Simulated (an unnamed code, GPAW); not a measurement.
# Ballistic transport through propane-1,3-diamine between two Cu chains, from relaxation to T(E), part 3 of 4

Aim: the conductance of propane-1,3-diamine between two Cu chains after relaxation, and whether geometry, basis or functional moves it most.

GPAW 26.7.0 and the unnamed code; unnamed-code plane waves; relaxation of the junction with the lead ends held; PAW set soft_1 (the session's first sound run).

So far, transmission at the Fermi level (one spin): step 3 (plane waves, PBE) 0.00100. Also open channels of the lead at the Fermi level (one spin): step 3 1.

### 4. Double-zeta polarised basis

The script solves lead and junction separately, takes H and S in the orbital basis, and joins semi-infinite leads through their self-energies; the dzp basis is the working standard.

This step: GPAW LCAO, PAW setups; Landauer transmission from Green's functions with principal layers (ASE), zero bias (GPAW 26.7.0).

Input file run.py:

```python
import json
import numpy as np
from ase import Atoms
from ase.transport.calculators import TransportCalculator
from gpaw import GPAW, FermiDirac
from gpaw.lcao.tools import get_lcao_hamiltonian
from scipy.linalg import eigh

# The junction with lead layers at both ends, along the third cell vector
device = Atoms(
    ['Cu', 'Cu', 'Cu', 'Cu', 'Cu', 'Cu', 'H', 'H', 'N', 'H', 'H', 'C', 'H', 'H', 'C', 'C', 'H', 'H', 'N', 'H', 'H', 'Cu', 'Cu', 'Cu', 'Cu', 'Cu', 'Cu'],
    positions=[
        [4.95433, 4.50000, 1.15000],
        [4.95433, 4.50000, 3.45000],
        [4.95433, 4.50000, 5.75000],
        [4.95433, 4.50000, 8.05000],
        [5.99290, 4.54622, 10.18776],
        [5.24865, 4.50945, 12.36911],
        [3.83881, 3.72680, 14.26321],
        [3.92293, 5.35643, 14.29050],
        [4.50249, 4.50967, 14.26984],
        [5.92362, 3.53050, 15.46522],
        [6.02280, 5.29084, 15.48859],
        [5.32015, 4.44688, 15.51663],
        [3.77300, 3.63608, 16.79668],
        [3.88039, 5.39963, 16.82359],
        [4.48665, 4.47768, 16.81085],
        [5.31497, 4.40724, 18.10690],
        [6.02460, 5.24401, 18.15972],
        [5.91042, 3.48458, 18.13608],
        [4.49287, 4.44374, 19.35180],
        [3.92957, 5.30165, 19.35728],
        [3.81454, 3.67388, 19.32920],
        [5.22576, 4.34977, 21.25571],
        [5.94760, 4.17979, 23.43854],
        [4.95433, 4.50000, 25.57469],
        [4.95433, 4.50000, 27.87469],
        [4.95433, 4.50000, 30.17469],
        [4.95433, 4.50000, 32.47469]],
    cell=[[9.90866, 0.0, 0.0], [0.0, 9.0, 0.0], [0.0, 0.0, 33.62469]],
    pbc=True)

# One principal layer of the lead: the first 3 atoms of the device
lead = Atoms(
    ['Cu', 'Cu', 'Cu'],
    positions=[
        [4.95433, 4.50000, 1.15000],
        [4.95433, 4.50000, 3.45000],
        [4.95433, 4.50000, 5.75000]],
    cell=[[9.90866, 0.0, 0.0], [0.0, 9.0, 0.0], [0.0, 0.0, 6.9]],
    pbc=True)

settings = dict(mode='lcao', basis='dzp', xc='PBE', h=0.18,
                occupations=FermiDirac(0.1), maxiter=250,
                mixer=dict(beta=0.1, nmaxold=8, weight=100.0),
                convergence=dict(density=0.0001))
energies = np.arange(-2, 2 + 1e-9, 0.025)
eta = 0.0001
n1, n2 = 1, 1
# k and -k transmit alike, so half of the mesh across the current serves
mesh = [(i, j) for i in range(n1) for j in range(n2) if (i, j) <= (-i % n1, -j % n2)]
weights = np.array([1 if (i, j) == (-i % n1, -j % n2) else 2 for i, j in mesh]) / (n1 * n2)

# [... helper functions left out ...]
fermi_lead = ground_state(lead, (1, 1, 16), 'lead.txt')
fermi_device = ground_state(device, (1, 1, 3), 'device.txt')
# [... loop over the mesh left out, but for ...]
        # Shift the lead onto the potential of the device's first layer
        shift = ((H[:, 0, 0] - H0[:, 0, 0]) / S0[0, 0]).real.mean()
# [...]
kT = 8.617333e-5 * 300
bias = [0.1, 0.2, 0.5, 1.0, 1.5, 2.0]
# [... integrals and printing left out ...]
```

Run with:

```bash
OMP_NUM_THREADS=1 OPENBLAS_NUM_THREADS=1 python run.py
```

Numbers of over 12 decimals in the logs are rounded to 6 here.

Log:

```text
basis functions: device 295, principal layer 45
Fermi level: lead -3.7545 eV, device -2.6847 eV; lead shifted by -0.0138 eV
largest coupling past the next layer 4.59e-05 eV, largest misfit of the first layer 0.060 eV
  E-E_F (eV)   T (one spin)  channels
    -2.000    3.3568e-02    1.0000
    -1.975    3.6518e-02    1.0000
    -1.950    3.8081e-02    1.0000
    -1.925    3.4480e-02    1.0000
    -1.900    1.8072e-02    1.0000
    -1.875    7.7898e-03    1.0000
    -1.850    2.3717e-02    1.0000
    -1.825    3.6413e-02    1.0000
    -1.800    1.1001e-02    1.0000
    -1.775    2.3689e-02    1.0000
    -1.750    1.6038e-02    1.0000
    -1.725    1.1792e-02    3.0000
    -1.700    7.1387e-03    3.0000
    -1.675    3.9715e-03    3.0000
    -1.650    2.2677e-03    3.0000
    -1.625    1.5296e-03    3.0000
[...]
1.825    3.0628e-03    1.0000
     1.850    2.8506e-03    1.0000
     1.875    2.6115e-03    1.0000
     1.900    2.3490e-03    1.0000
     1.925    2.0680e-03    1.0000
     1.950    1.7748e-03    1.0000
     1.975    1.4772e-03    1.0000
     2.000    1.1839e-03    1.0000
conductance at 300 K: 0.0010746 G0 a cell; thermopower -1.143 uV/K
current from the zero-bias T(E) at 0.1 V: 0.008334 uA
current from the zero-bias T(E) at 0.2 V: 0.016741 uA
current from the zero-bias T(E) at 0.5 V: 0.043841 uA
current from the zero-bias T(E) at 1.0 V: 0.092234 uA
current from the zero-bias T(E) at 1.5 V: 0.14918 uA
current from the zero-bias T(E) at 2.0 V: 0.31275 uA
```

This step gave:

- conductance: 0.001075 G₀
- largest coupling past the next principal layer: 4.59e-5 eV
- largest misfit of the first principal layer: 0.06043 eV
- shift that aligns the lead: -0.01383 eV
- basis functions of the junction: 295
- basis functions of a principal layer: 45
- transmission at the Fermi level (one spin): 0.001073

One spin. Table of transmission, zone mean by energy, zero at the Fermi level:

```csv
energy (eV),"transmission, zone mean"
-2.000,0.0336
-1.950,0.0381
-1.825,0.0364
-1.800,0.0110
-1.775,0.0237
-1.600,0.00129
-1.400,0.0115
-1.200,0.00936
-1.000,0.0155
-0.800,0.00353
-0.600,0.00146
-0.400,0.00127
-0.200,0.00140
0.000,0.00107
0.200,0.00114
0.400,0.00126
0.600,0.00144
0.800,0.00171
1.000,0.00209
1.200,0.00262
1.400,0.00326
1.600,0.00374
1.800,0.00325
2.000,0.00118
```

Crossings of the lead's bands, unfolded to its shortest repeat. Open channels, zone mean against energy, zero at the Fermi level:

```
energy (eV)  open channels, zone mean
     -2.000                         1
     -1.800                         1
     -1.600                         3
     -1.400                         3
     -1.200                         4
     -1.000                         4
     -0.800                         6
     -0.600                         6
     -0.400                         4
     -0.200                         3
      0.000                         1
      0.200                         1
      0.400                         1
      0.600                         1
      0.800                         1
      1.000                         1
      1.200                         1
      1.400                         1
      1.600                         1
      1.800                         1
      2.000                         1
```

Not self-consistent under bias; the bias window is split evenly. Table of current through one cell, from the zero-bias transmission by bias:

```
bias (V)  current through one cell, from the zero-bias transmission (nA)
   0.100                                                            8.33
   0.200                                                            16.7
   0.500                                                            43.8
   1.000                                                            92.2
   1.500                                                             149
   2.000                                                             313
```

Transmission of the three most open eigenchannels against energy, zero at the Fermi level:

| energy (eV) | channel 1 | channel 2 | channel 3 |
| --- | --- | --- | --- |
| -2.000 | 0.0336 | 0 | 0 |
| -1.800 | 0.0110 | 2.0e-11 | 0 |
| -1.600 | 0.00110 | 1.8e-4 | 3.3e-8 |
| -1.400 | 0.0114 | 1.6e-4 | 4.3e-6 |
| -1.200 | 0.00933 | 1.5e-5 | 8.1e-6 |
| -1.000 | 0.0155 | 2.4e-5 | 6.4e-6 |
| -0.800 | 0.00351 | 1.3e-5 | 2.6e-6 |
| -0.600 | 0.00145 | 1.1e-5 | 3.0e-7 |
| -0.400 | 0.00127 | 2.7e-7 | 4.7e-8 |
| -0.200 | 0.00140 | 2.7e-8 | 2.3e-10 |
| 0.000 | 0.00107 | 0 | 0 |
| 0.200 | 0.00114 | 0 | 0 |
| 0.400 | 0.00126 | 0 | 0 |
| 0.600 | 0.00144 | 0 | 0 |
| 0.800 | 0.00171 | 0 | 0 |
| 1.000 | 0.00209 | 0 | 0 |
| 1.200 | 0.00262 | 0 | 0 |
| 1.400 | 0.00326 | 0 | 0 |
| 1.600 | 0.00374 | 0 | 0 |
| 1.800 | 0.00325 | 0 | 0 |
| 2.000 | 0.00118 | 0 | 0 |

At the Fermi level T is 0.00107 against 0.00100 in plane waves. Couplings past the next layer reach 4.6e-5 eV, small enough to drop; the matrix elements of the cell's first layer differ from the bulk lead's by up to 0.060 eV. That layer keeps its own values in the calculation, and only beyond it is the lead taken as perfect. The Fermi levels of lead and junction count from different zeros of potential, one for each periodic cell; with both set to zero, the small remaining shift is what aligns them. By hand: G = 0.001075 × 77.48 μS = 0.0833 μS, a resistance of 12010 kΩ; at 0.1 V a linear junction would pass 0.00833 μA, and the integral over the bias window gives 0.00833 μA.

### 5. Single-zeta polarised basis

The second zeta is dropped, the polarisation orbitals stay.

run.py, as its differences from that of step 4:

```diff
@@ -52,3 +52,3 @@
 
-settings = dict(mode='lcao', basis='dzp', xc='PBE', h=0.18,
+settings = dict(mode='lcao', basis='szp(dzp)', xc='PBE', h=0.18,
                 occupations=FermiDirac(0.1), maxiter=250,
```

Log:

```text
basis functions: device 193, principal layer 27
Fermi level: lead -3.7938 eV, device -2.6638 eV; lead shifted by -0.0079 eV
largest coupling past the next layer 4.61e-05 eV, largest misfit of the first layer 0.056 eV
  E-E_F (eV)   T (one spin)  [channel counts left out]
    -2.000    9.4907e-03
    -1.975    9.9147e-03
    -1.950    1.0270e-02
[...]
1.975    6.0216e-02
     2.000    6.2455e-02
conductance at 300 K: 0.0011899 G0 a cell; thermopower -9.951 uV/K
current from the zero-bias T(E) at 0.1 V: 0.0092385 uA
current from the zero-bias T(E) at 0.2 V: 0.018645 uA
current from the zero-bias T(E) at 0.5 V: 0.048488 uA
current from the zero-bias T(E) at 1.0 V: 0.10893 uA
current from the zero-bias T(E) at 1.5 V: 0.20865 uA
current from the zero-bias T(E) at 2.0 V: 0.75471 uA
```

Numbers from this step:

```yaml
conductance: 0.001190 G₀
largest_coupling_past_the_next_principal_layer: 4.61e-5 eV
largest_misfit_of_the_first_principal_layer: 0.05586 eV
shift_that_aligns_the_lead: -0.007934 eV
basis_functions_of_the_junction: 193
basis_functions_of_a_principal_layer: 27
transmission_at_the_fermi_level_one_spin: 0.001186
```

One spin. Transmission, zone mean against energy, zero at the Fermi level:

```
energy (eV)  transmission, zone mean
     -2.000                  0.00949
     -1.900                   0.0105
     -1.800                  0.00581
     -1.700                   3.2e-4
     -1.600                   0.0178
     -1.500                  0.00556
     -1.400                  0.00563
     -1.300                   0.0193
     -1.200                   0.0226
     -1.100                   0.0227
     -1.075                   0.0328
     -1.000                   0.0226
     -0.900                   0.0373
     -0.800                   0.0105
     -0.700                  0.00189
     -0.600                  0.00126
     -0.500                  0.00101
     -0.400                  0.00104
     -0.300                   9.6e-4
     -0.200                  0.00105
     -0.100                  0.00101
      0.000                  0.00119
      0.100                  0.00137
      0.200                  0.00159
      0.300                  0.00184
      0.400                  0.00216
      0.500                  0.00254
      0.600                  0.00300
      0.700                  0.00360
      0.800                  0.00434
      0.900                  0.00529
      1.000                  0.00652
      1.100                  0.00812
      1.200                   0.0102
      1.300                   0.0130
      1.400                   0.0167
      1.500                   0.0214
      1.600                   0.0275
      1.700                   0.0350
      1.800                   0.0437
      1.900                   0.0532
      2.000                   0.0625
```

The conductance, 0.00119 G₀, lies 11 % above that of the dzp run.

### 6. GPAW, sz: basis = "sz(dzp)"

The minimal basis is the cheapest rung: no second zeta and no polarisation.

run.py, as its differences from that of step 5:

```diff
@@ -52,3 +52,3 @@
 
-settings = dict(mode='lcao', basis='szp(dzp)', xc='PBE', h=0.18,
+settings = dict(mode='lcao', basis='sz(dzp)', xc='PBE', h=0.18,
                 occupations=FermiDirac(0.1), maxiter=250,
```

Log:

```text
basis functions: device 102, principal layer 18
Fermi level: lead -3.5934 eV, device -2.4130 eV; lead shifted by 0.0006 eV
largest coupling past the next layer 4.64e-05 eV, largest misfit of the first layer 0.048 eV
  E-E_F (eV)   T (one spin)  [channel counts left out]
    -2.000    7.8958e-03
    -1.975    7.7973e-03
    -1.950    7.4356e-03
[...]
1.975    6.2909e-02
     2.000    6.3545e-02
conductance at 300 K: 0.0018773 G0 a cell; thermopower -8.578 uV/K
current from the zero-bias T(E) at 0.1 V: 0.01462 uA
current from the zero-bias T(E) at 0.2 V: 0.029798 uA
current from the zero-bias T(E) at 0.5 V: 0.07938 uA
current from the zero-bias T(E) at 1.0 V: 0.16899 uA
current from the zero-bias T(E) at 1.5 V: 0.29255 uA
current from the zero-bias T(E) at 2.0 V: 0.67436 uA
```

This step gave:

| Property | Result |
| --- | --- |
| conductance | 0.001877 G₀ |
| largest coupling past the next principal layer | 4.64e-5 eV |
| largest misfit of the first principal layer | 0.04777 eV |
| shift that aligns the lead | 6.05e-4 eV |
| basis functions of the junction | 102 |
| basis functions of a principal layer | 18 |
| transmission at the Fermi level (one spin) | 0.001859 |

The conductance, 0.00188 G₀, lies 75 % above that of the dzp run.

### 7. LDA in the dzp basis: xc = "LDA"

Back in the dzp basis, the functional changes from PBE to LDA, to set the spread between functionals beside that between bases.

run.py, as its differences from that of step 6:

```diff
@@ -52,3 +52,3 @@
 
-settings = dict(mode='lcao', basis='sz(dzp)', xc='PBE', h=0.18,
+settings = dict(mode='lcao', basis='dzp', xc='LDA', h=0.18,
                 occupations=FermiDirac(0.1), maxiter=250,
```

Log:

```text
basis functions: device 295, principal layer 45
Fermi level: lead -4.1249 eV, device -3.0312 eV; lead shifted by -0.0154 eV
largest coupling past the next layer 3.60e-05 eV, largest misfit of the first layer 0.061 eV
  E-E_F (eV)   T (one spin)  [channel counts left out]
    -2.000    4.1868e-02
    -1.975    4.2730e-02
    -1.950    3.8524e-02
[...]
1.975    2.2792e-03
     2.000    1.9859e-03
conductance at 300 K: 0.0011768 G0 a cell; thermopower -0.767 uV/K
current from the zero-bias T(E) at 0.1 V: 0.0091248 uA
current from the zero-bias T(E) at 0.2 V: 0.018311 uA
current from the zero-bias T(E) at 0.5 V: 0.047789 uA
current from the zero-bias T(E) at 1.0 V: 0.10049 uA
current from the zero-bias T(E) at 1.5 V: 0.16201 uA
current from the zero-bias T(E) at 2.0 V: 0.33537 uA
```

This step gave:

```
conductance                                    : 0.001177 G₀
largest coupling past the next principal layer : 3.60e-5 eV
largest misfit of the first principal layer    : 0.06134 eV
shift that aligns the lead                     : -0.01537 eV
basis functions of the junction                : 295
basis functions of a principal layer           : 45
transmission at the Fermi level (one spin)     : 0.001175
```

One spin. Transmission, zone mean against energy, zero at the Fermi level:

| energy (eV) | transmission, zone mean |
| --- | --- |
| -2.000 | 0.0419 |
| -1.900 | 0.00732 |
| -1.825 | 0.0356 |
| -1.800 | 0.00455 |
| -1.775 | 0.0208 |
| -1.700 | 0.00714 |
| -1.600 | 0.00130 |
| -1.500 | 0.00264 |
| -1.400 | 0.0111 |
| -1.300 | 0.00858 |
| -1.200 | 0.00847 |
| -1.100 | 0.0109 |
| -1.000 | 0.0148 |
| -0.975 | 0.0151 |
| -0.900 | 0.00759 |
| -0.800 | 0.00376 |
| -0.700 | 0.00132 |
| -0.600 | 0.00166 |
| -0.500 | 0.00152 |
| -0.400 | 0.00140 |
| -0.300 | 0.00133 |
| -0.200 | 0.00155 |
| -0.100 | 0.00116 |
| 0.000 | 0.00118 |
| 0.100 | 0.00120 |
| 0.200 | 0.00123 |
| 0.300 | 0.00128 |
| 0.400 | 0.00134 |
| 0.500 | 0.00142 |
| 0.600 | 0.00152 |
| 0.700 | 0.00164 |
| 0.800 | 0.00178 |
| 0.900 | 0.00195 |
| 1.000 | 0.00216 |
| 1.100 | 0.00240 |
| 1.200 | 0.00268 |
| 1.300 | 0.00300 |
| 1.400 | 0.00335 |
| 1.500 | 0.00368 |
| 1.600 | 0.00394 |
| 1.700 | 0.00402 |
| 1.800 | 0.00376 |
| 1.900 | 0.00307 |
| 2.000 | 0.00199 |

The conductance, 0.00118 G₀, lies 10 % above that of the dzp run.

### 8. Without the relaxation: geometry = "as built"

The dzp basis with PBE on the structure as first built shows what the relaxation was worth.

run.py, as its differences from that of step 7:

```diff
@@ -16,21 +16,21 @@
         [4.95433, 4.50000, 8.05000],
-        [5.99290, 4.54622, 10.18776],
-        [5.24865, 4.50945, 12.36911],
-        [3.83881, 3.72680, 14.26321],
-        [3.92293, 5.35643, 14.29050],
-        [4.50249, 4.50967, 14.26984],
-        [5.92362, 3.53050, 15.46522],
-        [6.02280, 5.29084, 15.48859],
-        [5.32015, 4.44688, 15.51663],
-        [3.77300, 3.63608, 16.79668],
-        [3.88039, 5.39963, 16.82359],
-        [4.48665, 4.47768, 16.81085],
-        [5.31497, 4.40724, 18.10690],
-        [6.02460, 5.24401, 18.15972],
-        [5.91042, 3.48458, 18.13608],
-        [4.49287, 4.44374, 19.35180],
-        [3.92957, 5.30165, 19.35728],
-        [3.81454, 3.67388, 19.32920],
-        [5.22576, 4.34977, 21.25571],
-        [5.94760, 4.17979, 23.43854],
+        [4.95433, 4.50000, 10.35000],
+        [4.95433, 4.50000, 12.65000],
+        [3.33807, 3.68582, 14.34455],
+        [3.33807, 5.31417, 14.34455],
+        [3.95164, 4.50000, 14.34573],
+        [5.41922, 3.61774, 15.54115],
+        [5.41922, 5.38226, 15.54115],
+        [4.77006, 4.50000, 15.55393],
+        [3.25000, 3.61695, 16.81235],
+        [3.25000, 5.38303, 16.81235],
+        [3.90211, 4.49999, 16.81235],
+        [4.77006, 4.49999, 18.07076],
+        [5.41922, 5.38225, 18.08354],
+        [5.41922, 3.61774, 18.08354],
+        [3.95164, 4.50000, 19.27896],
+        [3.33807, 5.31417, 19.28015],
+        [3.33807, 3.68582, 19.28015],
+        [4.95433, 4.50000, 20.97469],
+        [4.95433, 4.50000, 23.27469],
         [4.95433, 4.50000, 25.57469],
@@ -52,3 +52,3 @@
 
-settings = dict(mode='lcao', basis='dzp', xc='LDA', h=0.18,
+settings = dict(mode='lcao', basis='dzp', xc='PBE', h=0.18,
                 occupations=FermiDirac(0.1), maxiter=250,
```

Log:

```text
basis functions: device 295, principal layer 45
Fermi level: lead -3.7545 eV, device -2.7652 eV; lead shifted by -0.0060 eV
largest coupling past the next layer 4.59e-05 eV, largest misfit of the first layer 0.027 eV
  E-E_F (eV)   T (one spin)  [channel counts left out]
    -2.000    1.2060e-05
    -1.975    8.6998e-07
    -1.950    5.5141e-05
[...]
1.975    3.4249e-03
     2.000    3.8275e-03
conductance at 300 K: 0.0075347 G0 a cell; thermopower 22.95 uV/K
current from the zero-bias T(E) at 0.1 V: 0.058882 uA
current from the zero-bias T(E) at 0.2 V: 0.12113 uA
current from the zero-bias T(E) at 0.5 V: 0.3351 uA
current from the zero-bias T(E) at 1.0 V: 0.65593 uA
current from the zero-bias T(E) at 1.5 V: 0.95843 uA
current from the zero-bias T(E) at 2.0 V: 1.2939 uA
```

Numbers from this step:

```yaml
conductance: 0.007535 G₀
largest_coupling_past_the_next_principal_layer: 4.59e-5 eV
largest_misfit_of_the_first_principal_layer: 0.02693 eV
shift_that_aligns_the_lead: -0.005997 eV
transmission_at_the_fermi_level_one_spin: 0.007383
```

The conductance, 0.00753 G₀, lies a factor of 7.0 above that of the dzp run.

### 9. Cost and result by level

Times are wall times on the hardware named with each run. The runs compared:

| no. | run | conductance (G₀) | time | memory (GiB) |
| --- | --- | --- | --- | --- |
| 1 | pw PBE | 0.001005 | 4.9 min | 4.1 |
| 2 | dzp | 0.001075 | – | – |
| 3 | szp | 0.001190 | – | – |
| 4 | sz | 0.001877 | – | – |
| 5 | dzp LDA | 0.001177 | – | – |
| 6 | asbuilt | 0.007535 | – | – |

(Continued in part 4 of 4.)

[Logs are printed without paths, hosts, clocks, repeated set-up lines and the standing remarks that a program may print on its own settings, such as how far it seeks lower states.]

[Hosts, paths, dates, database ids (printed as entryN), source tags and the programs' standing remarks are cut or masked in the printed files.]
